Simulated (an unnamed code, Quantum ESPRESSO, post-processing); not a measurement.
```
! title: 2 layers of LiF(001) between Ag(100) leads: ballistic transmission
! method: plane-wave DFT, LDA, GBRV ultrasoft pseudopotentials (and 3 further levels or steps)
! program: Quantum ESPRESSO 7.5, the unnamed code and post-processing
! settings of one run: cutoff 40 Ry, smearing, Marzari-Vanderbilt smearing, smearing width 0.01 Ry, SCF threshold 1.00e-7 Ry, gbrv-lda-1.5 potentials, 8×8×1 k-mesh, mpi ranks 4, pools 4, omp threads 1, 2 layers
! notes: Points with over 2.5 times the mean carry 53 % of T, so the mean leans on few points, and the mesh was not tested. The geometry is as built, not relaxed, and the leads are short. A semilocal barrier gap is too small, so real barriers mostly pass less.
! conductance from T at the Fermi level, a cell (G₀ = 2e²/h): 0.00204 G₀
! conductance per area: 1.84 S/μm²
! lead channels per spin: 0.89
! the same conductance by the unnamed code: 0.00198 G₀
CELL_PARAMETERS angstrom
2.93449 0.00000 0.00000
0.00000 2.93449 0.00000
0.00000 0.00000 38.32500
ATOMIC_POSITIONS crystal
Ag 0.00000 0.00000 0.00000
Ag 0.50000 0.50000 0.05414
Ag 0.00000 0.00000 0.10828
Ag 0.50000 0.50000 0.16243
Ag 0.00000 0.00000 0.21657
Ag 0.50000 0.50000 0.27071
Ag 0.00000 0.00000 0.32485
Ag 0.50000 0.50000 0.37900
F 0.50000 0.50000 0.44684
Li 0.00000 0.00000 0.44684
F 0.00000 0.00000 0.49902
Li 0.50000 0.50000 0.49902
Ag 0.00000 0.00000 0.56686
Ag 0.50000 0.50000 0.62100
Ag 0.00000 0.00000 0.67515
Ag 0.50000 0.50000 0.72929
Ag 0.00000 0.00000 0.78343
Ag 0.50000 0.50000 0.83757
Ag 0.00000 0.00000 0.89172
Ag 0.50000 0.50000 0.94586
```

Measured cost of this study's runs, whether or not they are used above (LDA, LiAg8F, 20 atoms), on shared hosts:

| program | run | k-mesh | cutoff | hardware | wall time |
| --- | --- | --- | --- | --- | --- |
| unnamed code | SCF and transmission | 8×8×1 | 420 eV | 4 threads of Arm Neoverse V2 | 22 s |

Each time is that of one step. Some steps read the files of earlier runs, which need not all be listed here.

[Logs are printed without paths, hosts, clocks, repeated set-up lines and the standing remarks that a program may print on its own settings, such as how far it seeks lower states.]

[Hosts, paths, dates, database ids (printed as entryN), source tags and the programs' standing remarks are cut or masked in the printed files.]

[Maps of the electrostatic potential energy from the unnamed code leave out the sawtooth potential of an applied field or a dipole correction, so their vacuum need not be flat; planar profiles and work functions include it.]
